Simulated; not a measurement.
# The 1T-PtSSe bilayer (AA) under a gate

Wanted: Fermi level and gate voltage of the 1T-PtSSe bilayer (AA) as it is charged.

Program: an electronic-structure code. Level of theory: plane-wave DFT, PBE-D3(BJ), built-in PAW, in the first sound run; inputs show where later runs differ. Results are calculated unless marked as measured.

### 1. The structure

The cell holds 6 atoms: 2 Se, 2 Pt and 2 S. Cell: a = 3.660 Å, b = 3.660 Å, c = 45.595 Å, α = 90.0°, β = 90.0°, γ = 120.0°. Regions: layer 1: 1T-PtSSe, 3 atoms (1 Se, 1 Pt and 1 S); layer 2: 1T-PtSSe, 3 atoms (1 Se, 1 Pt and 1 S). Vacuum lies along c.

### 2. Relaxation

The starting cell is a guess, so the in-plane lattice and the atoms are relaxed first, with the slab cut off from its images along the normal.

File input.yaml:

```yaml
crystal:
  lattice:
    - [3.66, 0.0, 0.0]
    - [-1.83, 3.1696529779, 0.0]
    - [0.0, 0.0, 45.5948152947]
  atoms:
    - { symbol: Se, position: [0.6666666667, 0.3333333333, 0.4200038947] }
    - { symbol: Pt, position: [0.0, 0.0, 0.4469363529] }
    - { symbol: S, position: [0.3333333333, 0.6666666667, 0.4665532147] }
    - { symbol: Se, position: [0.6666666667, 0.3333333333, 0.5334467853] }
    - { symbol: Pt, position: [0.0, 0.0, 0.5603792435] }
    - { symbol: S, position: [0.3333333333, 0.6666666667, 0.5799961053] }
  periodic: [true, true, false]
kpoints:
  mp_grid: { grid: [12, 12, 1] }
hamiltonian:
  xc: pbe
  dispersion: d3bj
scf:
  occupations: { method: fermi_dirac, width: 0.05 }
  convergence: { dr2_threshold: 1.0e-09 }
relax:
  f_tol: 0.004
  max_steps: 90
  cell: {}
output:
  write_potential: true
  write_density: true
  volumetric_format: npy
```

The run is started by

```console
> dft run input.yaml --threads 4 --pin off --max-ram 16384MiB --backend cpu --events-out ev --progress --plain --runs-dir out
```

Numbers of over 12 decimals in the logs are rounded to 6 here.

The log of the run:

```text
Warning: relax.cell: scf.convergence.dr2_threshold = 1e-9 eV is looser than the 2.00594672303e-10 eV advised for a relaxation that steers and ends on the stress (1e-10 eV for each atom of the cell: 6, times the square of relax.cell.stress_2d_tol = 0.05 N/m over 17.3 Å (the atoms' height at the walk's start and 5 Å past either face), 2.891e-2 GPa, over a crystal's default 0.05). What an SCF threshold leaves in a stress goes as its square root, and in the free energy as the threshold itself, and one threshold admits the most on a small cell: [figures from the program's tests cut] Set scf.convergence.dr2_threshold to 2.00594672303e-10 eV or tighter. [rest of the remark cut]
Engine: dft, aarch64-unknown-linux-gnu
Pseudopotentials: kind: paw
Pseudopotential: Se, paw, valence charge 16, recommended cutoff 420 eV (normal), Se.paw
Pseudopotential: Pt, paw, valence charge 18, recommended cutoff 420 eV (normal), Pt.paw
Pseudopotential: S, paw, valence charge 6, recommended cutoff 420 eV (normal), S.paw
Functional definition: PBE
  parameter kappa = 0.804
  parameter beta = 0.066725
  exchange = pbe_x(kappa = kappa, mu = beta*pi^2/3)
  correlation = pbe_c(beta = beta)
Crystal: 6 atoms, lattice volume = 528.942 Å³
Basis set: ecut = 420 eV, 10257 PW (Γ), exchange–correlation on 50×50×640 points (8 copies of the dense FFT grid, shifted against one another)
Bands: 48, of which v1, the nominal top of the filled ones, is band 40 counted from 1 (39 counted from 0)
Symmetry: 6 space group operations
Space group: P3m1 (ITA 156), of the structure as read, at distance tolerance 8.1e-5 Å
k-points: 19 of 144 (time reversal used)
Non-local potential: Se, projectors of the file, l = 0: 2, l = 1: 2, l = 2: 3, l = 3: 1
Non-local potential: Pt, projectors of the file, l = 0: 3, l = 1: 2, l = 2: 2, l = 3: 1
Non-local potential: S, projectors of the file, l = 0: 2, l = 1: 2, l = 2: 2
PAW form: soft (Blöchl's): semilocal exchange-correlation on the pseudo side does not see the compensation charge
PAW one-centre angular grid: Se, 590 points (default); XC on 64 Gauss nodes
PAW one-centre angular grid: Pt, 590 points (default); XC on 64 Gauss nodes
PAW one-centre angular grid: S, 110 points (default); XC on 64 Gauss nodes
Initial density: superposition of atomic densities (neutral atoms: chi_scale 0, normalization atom), corrected by the library's trained network
Initial wavefunctions: pseudopotential atomic-orbital guess
Functional: x = pbe(κ = 0.804, μ = 0.219515), c = pbe(β = 0.066725)
SCF iter   1: F=—  HF=-37791.367438 eV  |F-HF|=—  |Δ(HF+E_count)|=         —  Δρ=2.41e-3  dr2=1.57e-1  ethr=1.77e-3  ⟨swp⟩=17.5  Hψ=6357  notcnv=0
preconditioner: auto → Resta (q_TF=auto, 1.991 Å⁻¹)  ε∞=2.2  [insulator: Δε(μ)=0.817 eV  Ē_g=9.759 eV  σ=0.050 eV  W_gap=1.00  n_scr=46 (ndim 8)  ℏωp=10.7 eV  f_vac=0.763  D(μ)=0.00/eV (n_scr^D=0)  ε∞_Penn≈2.2  vacuum switching on, ρ_ref=6.9e-3 e/Å³]
SCF iter   2: F=—  HF=-37791.387200 eV  |F-HF|=—  |Δ(HF+E_count)|=   1.98e-2  Δρ=2.70e-3  dr2=7.36e-1  ethr=1.96e-4  ⟨swp⟩=5.3  Hψ=2216  notcnv=0  defer=32  recentre
preconditioner: auto → LDOS  [insulator: Δε(μ)=0.152 eV  Ē_g=9.623 eV  σ=0.050 eV  W_gap=0.60  n_scr=46 (ndim 8)  ℏωp=10.7 eV  f_vac=0.763  D(μ)=0.73/eV (n_scr^D=6)  ε∞_Penn≈2.2  β→1.0]
SCF iter   3: F=—  HF=-37791.357456 eV  |F-HF|=—  |Δ(HF+E_count)|=   2.97e-2  Δρ=1.59e-3  dr2=7.00e-2  ethr=1.96e-4  ⟨swp⟩=5.0  Hψ=1808  notcnv=0  defer=32
SCF iter   4: F=—  HF=-37791.351149 eV  |F-HF|=—  |Δ(HF+E_count)|=   6.31e-3  Δρ=6.09e-4  dr2=1.36e-2  ethr=8.75e-5  ⟨swp⟩=3.0  Hψ=1437  notcnv=0  defer=33
SCF iter   5: F=—  HF=-37791.350021 eV  |F-HF|=—  |Δ(HF+E_count)|=   1.13e-3  Δρ=2.79e-4  dr2=1.25e-3  ethr=1.70e-5  ⟨swp⟩=2.8  Hψ=1471  notcnv=0  defer=33
SCF iter   6: F=—  HF=-37791.350082 eV  |F-HF|=—  |Δ(HF+E_count)|=   6.11e-5  Δρ=1.21e-4  dr2=1.74e-4  ethr=1.56e-6  ⟨swp⟩=3.1  Hψ=1648  notcnv=0  defer=33
SCF iter   7: F=—  HF=-37791.350085 eV  |F-HF|=—  |Δ(HF+E_count)|=   2.90e-6  Δρ=4.40e-5  dr2=2.29e-5  ethr=2.17e-7  ⟨swp⟩=3.0  Hψ=1715  notcnv=0  defer=33
SCF iter   8: F=—  HF=-37791.350026 eV  |F-HF|=—  |Δ(HF+E_count)|=   5.92e-5  Δρ=1.74e-5  dr2=2.04e-6  ethr=2.86e-8  ⟨swp⟩=3.0  Hψ=1610  notcnv=0  defer=33
SCF iter   9: F=—  HF=-37791.350175 eV  |F-HF|=—  |Δ(HF+E_count)|=   1.49e-4  Δρ=5.08e-6  dr2=3.80e-7  ethr=2.55e-9  ⟨swp⟩=3.1  Hψ=1814  notcnv=0  defer=33
SCF iter  10: F=—  HF=-37791.350175 eV  |F-HF|=—  |Δ(HF+E_count)|=   1.48e-8  Δρ=2.15e-6  dr2=4.16e-8  ethr=4.75e-10  ⟨swp⟩=3.1  Hψ=1629  notcnv=0  defer=33
SCF iter  11: F=—  HF=-37791.350175 eV  |F-HF|=—  |Δ(HF+E_count)|=   7.00e-9  Δρ=6.25e-7  dr2=2.94e-9  ethr=5.20e-11  ⟨swp⟩=3.1  Hψ=1819  notcnv=0  defer=33
SCF iter  12: F=-37791.350175 eV  HF=-37791.350175 eV  |F-HF|=1.38e-9  |Δ(HF+E_count)|=   5.50e-9  Δρ=2.01e-7  dr2=5.88e-10  ethr=1.25e-12  ⟨swp⟩=12.2  Hψ=7253  notcnv=0
SCF 1 converged in 12 iterations: F = -37791.350175 eV  dr2 = 5.88e-10
  greatest PAW one-centre occupation: 1.000 electrons in one spin orbital (limit 2), on the Pt atom at site 4 (counted from 0), in its partial waves of l = 0
relax step   1: F+E_penalty+E_count = -37791.35017510 eV  Δ(F+E_penalty+E_count) = +0.000e0 eV  max|allowed force component| = 3.574e0 eV/Å  Δτ_max = 0.0000 Å  P = +15.719 N/m  Ω = 528.942 Å³  fix = [c, alpha, beta]  reactions: c +0.000 N/m  (12 SCF iters, accepted)
Crystal: 6 atoms, lattice volume = 533.542 Å³
Basis set: ecut = 420 eV, 10425 PW (Γ), exchange–correlation on 50×50×640 points (8 copies of the dense FFT grid, shifted against one another)
Initial density: handed on by an earlier stage of this run
Initial wavefunctions: those handed on with the density
iter 1 solved again at ethr=2.48e-4 eV; its pass at ethr=3.10e-3 eV (dr2=1.98e-1 eV) is discarded
SCF iter   1: F=—  HF=-37792.566880 eV  |F-HF|=—  |Δ(HF+E_count)|=         —  Δρ=7.69e-3  dr2=2.02e-1  ethr=2.48e-4  ⟨swp⟩=3.3  Hψ=5945  notcnv=0
preconditioner: auto → Resta (q_TF=auto, 1.989 Å⁻¹)  ε∞=2.4  [insulator: Δε(μ)=0.512 eV  Ē_g=9.123 eV  σ=0.050 eV  W_gap=0.99  n_scr=46 (ndim 8)  ℏωp=10.7 eV  f_vac=0.756  D(μ)=0.02/eV (n_scr^D=0)  ε∞_Penn≈2.4  vacuum switching on, ρ_ref=6.0e-3 e/Å³]
SCF iter   2: F=—  HF=-37792.565346 eV  |F-HF|=—  |Δ(HF+E_count)|=   1.53e-3  Δρ=4.57e-3  dr2=4.28e-1  ethr=2.48e-4  ⟨swp⟩=4.6  Hψ=2126  notcnv=0  defer=18
SCF iter   3: F=—  HF=-37792.549117 eV  |F-HF|=—  |Δ(HF+E_count)|=   1.62e-2  Δρ=3.41e-3  dr2=2.43e-1  ethr=2.48e-4  ⟨swp⟩=4.3  Hψ=1707  notcnv=0  defer=29
[...]
SCF iter   9: F=—  HF=-37792.616723 eV  |F-HF|=—  |Δ(HF+E_count)|=   8.15e-6  Δρ=4.11e-5  dr2=2.17e-5  ethr=9.57e-8  ⟨swp⟩=2.4  Hψ=1194  notcnv=0  defer=30
SCF iter  10: F=—  HF=-37792.616720 eV  |F-HF|=—  |Δ(HF+E_count)|=   2.46e-6  Δρ=8.71e-6  dr2=5.42e-7  ethr=2.71e-8  ⟨swp⟩=2.8  Hψ=1444  notcnv=0  defer=30
SCF iter  11: F=—  HF=-37792.616847 eV  |F-HF|=—  |Δ(HF+E_count)|=   1.27e-4  Δρ=3.37e-6  dr2=9.81e-8  ethr=6.78e-10  ⟨swp⟩=3.4  Hψ=2045  notcnv=0  defer=30
SCF iter  12: F=—  HF=-37792.616847 eV  |F-HF|=—  |Δ(HF+E_count)|=   3.35e-8  Δρ=2.00e-6  dr2=9.53e-8  ethr=1.23e-10  ⟨swp⟩=3.7  Hψ=1948  notcnv=0  defer=31
SCF iter  13: F=—  HF=-37792.616847 eV  |F-HF|=—  |Δ(HF+E_count)|=   1.25e-8  Δρ=1.21e-6  dr2=3.36e-8  ethr=1.19e-10  ⟨swp⟩=2.5  Hψ=1121  notcnv=0  defer=31
SCF iter  14: F=—  HF=-37792.616847 eV  |F-HF|=—  |Δ(HF+E_count)|=   3.27e-9  Δρ=5.10e-7  dr2=4.54e-9  ethr=4.20e-11  ⟨swp⟩=1.9  Hψ=1167  notcnv=0  defer=31
SCF iter  15: F=-37792.616847 eV  HF=-37792.616847 eV  |F-HF|=7.28e-12  |Δ(HF+E_count)|=   1.35e-9  Δρ=2.38e-7  dr2=8.16e-10  ethr=1.25e-12  ⟨swp⟩=9.6  Hψ=6907  notcnv=0
SCF 3 converged in 15 iterations: F = -37792.616847 eV  dr2 = 8.16e-10
relax step   3: F+E_penalty+E_count = -37792.61684678 eV  Δ(F+E_penalty+E_count) = -8.173e-2 eV  max|allowed force component| = 2.100e-1 eV/Å  Δτ_max = 0.1914 Å  P = +0.326 N/m  Ω = 521.186 Å³  energy of the carried Pulay correction = +4.068e-4 eV  fix = [c, alpha, beta]  reactions: c +0.000 N/m  (15 SCF iters, accepted)
[...]
relax step   4: F+E_penalty+E_count = -37792.62056622 eV  Δ(F+E_penalty+E_count) = -3.719e-3 eV  max|allowed force component| = 8.210e-2 eV/Å  Δτ_max = 0.0215 Å  P = +0.074 N/m  Ω = 524.181 Å³  energy of the carried Pulay correction = +2.490e-4 eV  fix = [c, alpha, beta]  reactions: c +0.000 N/m  (10 SCF iters, accepted)
[...]
relax step   5: F+E_penalty+E_count = -37792.62089707 eV  Δ(F+E_penalty+E_count) = -3.308e-4 eV  max|allowed force component| = 3.201e-3 eV/Å  Δτ_max = 0.0103 Å  P = +0.003 N/m  Ω = 524.979 Å³  energy of the carried Pulay correction = +2.071e-4 eV  fix = [c, alpha, beta]  reactions: c +0.000 N/m  (10 SCF iters, accepted)
[...]
relax step   6: F+E_penalty+E_count = -37792.62091305 eV  Δ(F+E_penalty+E_count) = -1.598e-5 eV  max|allowed force component| = 2.193e-3 eV/Å  Δτ_max = 0.0062 Å  P = +0.013 N/m  Ω = 525.079 Å³  energy of the carried Pulay correction = +2.018e-4 eV  fix = [c, alpha, beta]  reactions: c +0.000 N/m  (9 SCF iters, accepted)
Initial wavefunctions: pseudopotential atomic-orbital guess (no wavefunctions were taken with the density)
iter 1 solved again at ethr=1.00e-7 eV; its pass at ethr=3.10e-3 eV (dr2=8.03e-5 eV) is discarded
SCF iter   1: F=—  HF=-37792.620538 eV  |F-HF|=—  |Δ(HF+E_count)|=         —  Δρ=6.69e-6  dr2=4.04e-8  ethr=1.00e-7  ⟨swp⟩=6.3  Hψ=10431  notcnv=0
preconditioner: auto → LDOS  [insulator: Δε(μ)=0.386 eV  Ē_g=9.137 eV  σ=0.050 eV  W_gap=0.96  n_scr=34 (ndim 8)  ℏωp=10.7 eV  f_vac=0.761  D(μ)=0.08/eV (n_scr^D=2)  ε∞_Penn≈2.4  β→1.0]
SCF iter   2: F=—  HF=-37792.620742 eV  |F-HF|=—  |Δ(HF+E_count)|=   2.04e-4  Δρ=1.63e-6  dr2=1.41e-8  ethr=5.05e-11  ⟨swp⟩=4.7  Hψ=2995  notcnv=0
SCF iter   3: F=—  HF=-37792.620742 eV  |F-HF|=—  |Δ(HF+E_count)|=   3.44e-9  Δρ=6.86e-7  dr2=8.96e-9  ethr=1.76e-11  ⟨swp⟩=3.0  Hψ=1910  notcnv=0
SCF iter   4: F=—  HF=-37792.620742 eV  |F-HF|=—  |Δ(HF+E_count)|=   1.16e-9  Δρ=3.02e-7  dr2=2.00e-9  ethr=1.12e-11  ⟨swp⟩=2.8  Hψ=1448  notcnv=0
SCF iter   5: F=-37792.620742 eV  HF=-37792.620742 eV  |F-HF|=2.62e-10  |Δ(HF+E_count)|=  2.11e-10  Δρ=1.43e-7  dr2=1.57e-10  ethr=1.25e-12  ⟨swp⟩=18.2  Hψ=7340  notcnv=0
SCF 7 converged in 5 iterations: F = -37792.620742 eV  dr2 = 1.57e-10
relax step   7: F+E_penalty+E_count = -37792.62074174 eV  Δ(F+E_penalty+E_count) = +1.713e-4 eV  max|allowed force component| = 2.161e-3 eV/Å  Δτ_max = 0.0000 Å  P = +0.007 N/m  Ω = 525.079 Å³  fix = [c, alpha, beta]  reactions: c +0.000 N/m  stress off target by 7.07e-3 N/m on what of the cell is left free  SCF on the basis re-selected at this cell (its energy is not comparable with the rows above)  (5 SCF iters)
basis re-selected at this cell: Δ(F+E_penalty+E_count) = +1.713e-4 eV, ΔP = -0.006 N/m vs the last step (what re-selecting the basis moved, of the pressure what is left beyond the Pulay correction that the steps carried, after the strain that the cell walked since its last selection, with what the two solves' SCF thresholds leave and, on support functions, any second-order correction that the steps lacked; it is no m [...]
WARN: The output density's exchange-correlation potential varies sharply where the density is thin. Do not read a vacuum level from v_tot or v_xc, or from such a field of the output density. On a cell that repeats whose density bears no net charge and no dipole along the vacuum's axis use v_es (v_loc + v_h of the components); under efield.dipole_correction with no amplitude use v_es + v_field, which holds any externa [...]
SCF converged after 5 iterations
Free energy (F): -37792.620742 eV
Harris-Foulkes:  -37792.620742 eV  (|F-HF|=2.62e-10)
Internal energy: -37792.619616 eV  (E = F + TS)
E sigma→0 (E₀):  -37792.620179 eV
Entropy (-TS):   -0.001125 eV (-0.188 meV/atom)
Fermi energy:    -4.966450 eV
--- Per-component energies (eV) ---
  E_band       = -2667.367940
  E_kinetic    = 1723.932876
  E_local      = -430973.105097  (includes V_loc(G=0)·N_el)
  E_nonlocal   = -735.385269
  E_hartree    = 214222.386445
  E_xc         = -926.156847
  E_vxc        = -976.942434  (∫ρ·V_xc dr)
  E_paw        = -23931.576182  (= ΣΔE_a)
  E_vpaw       = -150.639539  (= ΣTr[D̂ρ^β])
  E_aug_tail   = -0.000778  (compensation charges beyond the density's cutoff)
  E_ewald      = 202829.513107
  E_disp       = -2.227871  (pairwise vdW)
  E_smearing   = -0.001125  (= −TS)
  E_closure    = 0.000000  (closes the sum)
  Σ components = -37792.620742   (vs F -37792.620742, Δ=0.00e0)
--- Forces (eV/Å), atoms counted from 1 ---
  atom   1  Se    -0.00000000     0.00000000    -0.00094174
  atom   2  Pt     0.00000000    -0.00000000     0.00037703
  atom   3  S      0.00000000    -0.00000000    -0.00142015
  atom   4  Se     0.00000000     0.00000000     0.00216135
  atom   5  Pt    -0.00000000     0.00000000     0.00049795
  atom   6  S      0.00000000    -0.00000000    -0.00067112
  max |Σ_I F_I| component: 3.32e-6 eV/Å
--- 2D stress c σ (N/m, compression-positive) ---
        0.007072       0.000000       0.000000
        0.000000       0.007072       0.000000
        0.000000       0.000000       0.000000
  P = ½ c Tr σ = 0.0071 N/m
--- Band table (eV; the first three rows and the last of 19) ---
  k-point 0: bands = [... 36 lower, -6.5226, -6.0359, -6.0359, -5.4026, -3.3573, -3.3573, -2.7025, -2.7025, ... 4 higher]
  k-point 1: bands = [... 36 lower, -6.4994, -6.0119, -5.9614, -5.1769, -3.7639, -3.4857, -3.1437, -2.7940, ... 4 higher]
  k-point 2: bands = [... 36 lower, -6.5294, -6.0287, -5.9228, -5.4190, -4.2066, -3.7533, -3.7160, -2.9732, ... 4 higher]
  k-point 18: bands = [... 36 lower, -7.3308, -7.1859, -6.8543, -6.5172, -4.7909, -4.2587, -3.5556, -3.2202, ... 4 higher]
  the weakly bound empty levels are not read free of the cell's end (no_gap_told)
--- Relaxed structure (6 steps of the walk, 6 accepted, 1 SCFs on fresh bases) ---
  F+E_penalty+E_count = -37792.62074174 eV   max|allowed force component| = 2.161e-3 eV/Å   (the final SCF, on the basis selected at the relaxed cell)
  cell:  # Å, volume = 525.0794 Å³
    - [3.646611, 0.0, 0.0]
    - [-1.823305, 3.158058, 0.0]
    - [0.0, 0.0, 45.5948152947]
  atoms:
    - { symbol: Se, position: [0.666667, 0.333333, 0.419574] }
    - { symbol: Pt, position: [0, 0, 0.449210] }
    - { symbol: S, position: [0.333333, 0.666667, 0.475292] }
    - { symbol: Se, position: [0.666667, 0.333333, 0.526306] }
    - { symbol: Pt, position: [0, 0, 0.555131] }
    - { symbol: S, position: [0.333333, 0.666667, 0.581803] }
```

It took 1.9 min on 4 threads of Arm Neoverse V1, shared host; peak memory 1.1 GiB; 7.6 min of CPU time.

Step by step:

```tsv
step	energy less that of the first step (eV)	largest force component (eV/Å)	volume (Å³)
1	0.0000	3.5743	528.94
2	-1.1849	0.6950	533.54
3	-1.2667	0.2100	521.19
4	-1.2704	0.0821	524.18
5	-1.2707	0.0032	524.98
6	-1.2707	0.0022	525.08
7*	-1.2706	0.0022	525.08
```

Relaxation steps marked * repeat the geometry before them on a plane-wave basis chosen anew for their cell, so energy and pressure can jump there.

Forces are held to the 6 operations that the run works with; a distortion that breaks them can't arise in this run.

```tsv
cell as run	before	after	change
a (Å)	3.660	3.647	-0.4 %
b (Å)	3.660	3.647	-0.4 %
```

The atoms that moved most (Å, along periodic axes as changes of fractional coordinates times the final cell, across vacuum about the mean position):

```tsv
atom	dx	dy	dz	length
S3	0.000	0.000	0.398	0.398
Se4	0.000	0.000	-0.326	0.326
Pt5	0.000	0.000	-0.239	0.239
Pt2	0.000	0.000	0.104	0.104
S6	0.000	0.000	0.082	0.082
Se1	0.000	0.000	-0.020	0.020
```

Final coordinates:

```xyz
6
Lattice="3.6466 0.0000 0.0000 -1.8233 3.1581 0.0000 0.0000 0.0000 45.5948" Properties=species:S:1:pos:R:3
Se    1.8233    1.0527   19.1304
Pt    0.0000    0.0000   20.4817
S     0.0000    2.1054   21.6708
Se    1.8233    1.0527   23.9968
Pt    0.0000    0.0000   25.3111
S     0.0000    2.1054   26.5272
```

Numbers from this step:

| Quantity | Value |
| --- | --- |
| energy at zero smearing | -37792.6202 eV |

The lattice constant a goes from 3.660 to 3.647 Å.

(Continued in part 2 of 3.)

[Logs are printed without paths, hosts, clocks, repeated set-up lines and the standing remarks that a program may print on its own settings, such as how far it seeks lower states.]

[Hosts, paths, dates, database ids (printed as entryN), source tags and the programs' standing remarks are cut or masked in the printed files.]

[Maps of the electrostatic potential energy from the program leave out the sawtooth potential of an applied field or a dipole correction, so their vacuum need not be flat; planar profiles and work functions include it.]
